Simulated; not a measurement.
# Ge(100) slab, H on both faces (90 atoms): from LDA to hybrid functionals, part 2 of 2

Wanted: a ladder of functionals for Ge(100) slab, H on both faces (90 atoms) at one geometry.

Kohn-Sham DFT, PBE, PAW (set soft_2), plane waves.

The cell: 54 Ge and 36 H. The Brillouin zone is sampled at Γ only, in a cell whose shortest periodic width is 12 Å.

So far. Step 5 (Functional LDA): Forces differ from the reference by 86 meV/Å r.m.s., 22 % of their size; the gap by -0.16 eV. Step 6 (Functional PBEsol): Forces differ from the reference by 58 meV/Å r.m.s., 14 % of their size; the gap by -0.043 eV.

### 8. What the reference run shows (continued)

Electrostatic potential energy in the cb plane at fractional x = 0.000, with atoms of Ge and H within 0.2 Å of it. With pseudopotentials it is smooth inside the atoms' cores, unlike the true potential.

Ten even steps from '0' (-37 eV) to '9' (5 eV), each cell a mean:
```
99999999999999999999999862001589999999997589
99999999999999999999988776546899999998773069
99999999999999999999852236889999999974223689
99999999999999999999720004899999999861001589
99999999999999999999730015899999999962002689
99999999999999999999875567888999999987555589
99999999999999999999999875324799999999984169
99999999999999999999999862001589999999998899
99999999999999999999999862001589999999997589
99999999999999999999988776446899999998774059
99999999999999999999853247889999999974224689
99999999999999999999720004899999999851001689
99999999999999999999730015899999999862002699
99999999999999999999875457778999999986555489
99999999999999999999998875224799999999984169
99999999999999999999999861001589999999998899
99999999999999999999999862001589999999997479
99999999999999999999987776546899999998774169
99999999999999999999852236889999999974224689
99999999999999999999620004899999999851001589
99999999999999999999730015899999999862002689
99999999999999999999875567888999999986555589
99999999999999999999999875224799999999984059
99999999999999999999999862001489999999998789
```
Columns run along c (16.0 Å, from fractional 0.00 to 0.77 of the cell; values clipped at the 3rd and 97th percentile), rows up along b (12.0 Å). Atoms in or near the plane, at fractional coordinates: Ge at (0.40, 0.17), Ge at (0.47, 0.33), Ge at (0.67, 0.17), Ge at (0.40, 0.50), Ge at (0.47, 0.66), Ge at (0.67, 0.50), Ge at (0.40, 0.83), Ge at (0.47, 0.00), Ge at (0.67, 0.84), H at (0.71, 0.06), H at (0.71, 0.27), H at (0.71, 0.40), H at (0.71, 0.60), H at (0.71, 0.73) and more.

Valence density in the cb plane at fractional x = 0.000, with atoms of Ge and H within 0.2 Å of it. It is the smooth field of the valence electrons, not physical close to the nuclei.

Values in e/Å³, 13 rows by 16 columns, each cell a mean:
```
 0  0  0  0  3  3  0  0  0  0  1  0  0  0  0  0
 0  0  0  7  1  0  0  0  1  8  0  0  0  0  0  0
 0  0  0 10  1  0  0  0  1  9  0  0  0  0  0  0
 0  0  0  0  2  2  0  0  0  1  1  0  0  0  0  0
 0  0  0  0  7  8  0  0  0  0  0  0  0  0  0  0
 0  0  0  1  1  0  0  0  0  2  1  0  0  0  0  0
 0  0  0 16  1  0  0  0  3 14  0  0  0  0  0  0
 0  0  0  1  1  0  0  0  0  1  1  0  0  0  0  0
 0  0  0  0  8  9  0  0  0  0  0  0  0  0  0  0
 0  0  0  0  1  1  0  0  0  1  1  0  0  0  0  0
 0  0  0 15  1  0  0  0  2 14  0  0  0  0  0  0
 0  0  0  2  1  0  0  0  1  2  0  0  0  0  0  0
 0  0  0  0  6  7  0  0  0  0  0  0  0  0  0  0
```
Columns run along c (16.0 Å, from fractional 0.23 to 1.00 of the cell), rows up along b (12.0 Å). Atoms in or near the plane, at fractional coordinates: Ge at (0.40, 0.17), Ge at (0.47, 0.33), Ge at (0.67, 0.17), Ge at (0.40, 0.50), Ge at (0.47, 0.66), Ge at (0.67, 0.50), Ge at (0.40, 0.83), Ge at (0.47, 0.00), Ge at (0.67, 0.84), H at (0.71, 0.06), H at (0.71, 0.27), H at (0.71, 0.40), H at (0.71, 0.60), H at (0.71, 0.73) and more.

Mean Löwdin charges: Ge +0.06, H -0.04 e. Charges this small depend on the projection, at times even in sign. The largest share in the top eV of filled states is Ge p (97 % of the projected weight), and in the lowest eV of empty states Ge p (53 % of the projected weight). The potential stands 4.46 eV above the highest filled level over the upper face and 4.45 eV under the lower one, a reading of the ionisation potential at this level on the run's k-points.

### 9. Local order

These statistics describe the geometry on which the runs were made.

Normalised to the volume that the atoms fill. Pair distribution functions g(r), in bins of 0.1 Å:

```
r (Å)  total  Ge-Ge  Ge-H   H-H
 1.35   0.00   0.00  0.00  0.00
 1.45   2.02   0.00  2.12  6.29
 1.55   5.14   0.00  7.67  9.11
 1.65   0.12   0.00  0.24  0.00
 1.75   0.00   0.00  0.00  0.00
 1.85   0.00   0.00  0.00  0.00
 1.95   0.00   0.00  0.00  0.00
 2.05   0.00   0.00  0.00  0.00
 2.15   0.00   0.00  0.00  0.00
 2.25   0.00   0.00  0.00  0.00
 2.35   0.05   0.15  0.00  0.00
 2.45   5.05  12.30  0.00  3.81
 2.55   0.43   0.41  0.00  1.81
 2.65   0.00   0.00  0.00  0.00
 2.75   0.00   0.00  0.00  0.00
 2.85   0.79   0.00  1.65  0.00
 2.95   0.54   0.00  1.13  0.00
 3.05   0.00   0.00  0.00  0.00
 3.15   0.00   0.00  0.00  0.00
 3.25   1.36   0.00  2.84  0.00
 3.35   0.70   0.00  1.45  0.00
 3.45   0.00   0.00  0.00  0.00
 3.55   0.00   0.00  0.00  0.00
 3.65   0.00   0.00  0.00  0.00
 3.75   0.00   0.00  0.00  0.00
 3.85   0.00   0.00  0.00  0.00
 3.95   3.28   6.93  0.00  4.92
 4.05   3.52   6.63  1.09  3.81
 4.15   0.80   0.00  1.67  0.00
 4.25   2.42   0.00  4.04  2.98
 4.35   0.63   0.00  1.03  0.83
 4.45   0.00   0.00  0.00  0.00
 4.55   0.00   0.00  0.00  0.00
 4.65   2.19   5.56  0.00  1.15
 4.75   1.61   3.58  0.00  1.99
 4.85   0.10   0.00  0.22  0.00
 4.95   0.81   0.00  1.69  0.00
 5.05   0.00   0.00  0.00  0.00
 5.15   0.35   0.00  0.72  0.00
 5.25   0.41   0.00  0.86  0.00
 5.35   0.84   0.00  1.74  0.00
 5.45   0.05   0.00  0.00  0.32
 5.55   0.18   0.08  0.00  0.95
 5.65   1.72   3.04  0.00  3.94
```

Bonds by pair of elements; cutoffs follow the first minimum of g(r), held within bounds set by covalent radii, and pairs that aren't listed don't count as bonded:

| pair A-B | cutoff (Å) | bonds | mean length (Å) | spread (Å) | shortest (Å) | B about A | A about B |
| --- | --- | --- | --- | --- | --- | --- | --- |
| Ge-Ge | 2.88 | 90 | 2.45 | 0.026 | 2.39 | 3.33 | 3.33 |
| Ge-H | 1.89 | 36 | 1.52 | 0.033 | 1.44 | 0.667 | 1 |

How many atoms have how many bonded neighbours:

| element | mean | 1 | 4 |
| --- | --- | --- | --- |
| Ge | 4 | 0 | 54 |
| H | 1 | 36 | 0 |

First main peaks of g(r), for some of the pairs, lie near 2.45 Å (Ge-Ge), 1.52 Å (Ge-H) and 1.50 Å (H-H). Counting bonds as in the table, all Ge atoms have 4 and all H atoms have 1 bonded neighbour.

Local excerpt of 8 atoms (numbers count through the whole input) about Ge19, which bears the longest force; x, y, z are measured from there.

| atom | x | y | z | distance (Å) | bonds | Löwdin charge (e) | Fx | Fy | Fz (eV/Å) |
| --- | --- | --- | --- | --- | --- | --- | --- | --- | --- |
| Ge19 | 0.00 | 0.00 | 0.00 | 0.00 | 4 | 0.19 | -0.01 | -0.95 | 2.05 |
| H68 | 0.03 | 1.19 | -0.81 | 1.44 | 1 | -0.04 | 0.01 | 1.19 | -1.08 |
| H67 | 0.01 | -1.24 | -0.83 | 1.49 | 1 | -0.04 | -0.01 | -0.32 | -0.51 |
| Ge38 | 2.02 | -0.02 | 1.46 | 2.49 | 4 | -0.01 | -0.44 | 0.04 | -0.15 |
| Ge20 | -2.03 | -0.03 | 1.46 | 2.50 | 4 | -0.01 | 0.22 | 0.12 | -0.41 |
| H71 | -0.01 | 2.73 | -0.81 | 2.85 | 1 | -0.04 | 0.04 | 0.31 | -0.08 |
| H76 | 0.01 | -2.79 | -0.83 | 2.91 | 1 | -0.04 | -0.01 | 0.25 | -0.46 |
| Ge37 | 3.98 | -0.04 | 0.04 | 3.98 | 4 | 0.17 | 0.26 | 0.68 | -0.06 |

The column of bonds counts only the pairs Ge-Ge within 2.88 Å, Ge-H within 1.89 Å; other neighbours, such as metal atoms beside each other in a compound, aren't counted, and periodic images can show an atom twice.

### 10. Summary of results

* free energy per atom: -2583.1256 eV/atom
* r.m.s. force component: 0.4008 eV/Å
* gap (highest filled to lowest empty level): 1.222 eV
* potential in mid-vacuum, over the Fermi level: 4.455 eV
* wall time of the 5 DFT runs: 25 min

**Reading.** In order of size, the gap is 1.06 eV (LDA), 1.18 eV (PBEsol), 1.22 eV (PBE), 1.59 eV (r2SCAN) and 2.04 eV (HSE06). Among the changes of functional, dispersion, potentials or spin set against this reference, functional r2SCAN (500 eV) moves the forces most, by 103 meV/Å r.m.s. (26 %). The gap changes by +0.82 eV with HSE06.

Between filled and empty levels lie 1.22 eV at Γ alone; the mesh holds the band edges only if they fold onto it, so the gap at this level can be narrower or closed, and states at the surface or the caps may set it. The potential stands 4.46 eV above the highest filled level over the upper face and 4.45 eV under the lower one, a reading of the ionisation potential at this level on the run's k-points. Counting bonds as in the table, all Ge atoms have 4 and all H atoms have 1 bonded neighbour.

What to keep in mind: The geometry was built by rule, was displaced at random and isn't relaxed at this level: its force components are 0.40 eV/Å r.m.s.

Measured cost of this study's runs, whether or not they are used above (SCF and DOS, Ge3H2, 90 atoms, k-mesh 1×1×1), all on 4 threads of Arm Neoverse V1, shared host:

| level | cutoff | wall time |
| --- | --- | --- |
| PBE | 420 eV | 81 s |
| HSE06 | 420 eV | 19 min |
| r2SCAN | 500 eV | 2.3 min |
| LDA | 420 eV | 66 s |
| PBEsol | 420 eV | 64 s |

[Logs are printed without paths, hosts, clocks, repeated set-up lines and the standing remarks that a program may print on its own settings, such as how far it seeks lower states.]

[Hosts, paths, dates, database ids (printed as entryN), source tags and the programs' standing remarks are cut or masked in the printed files.]
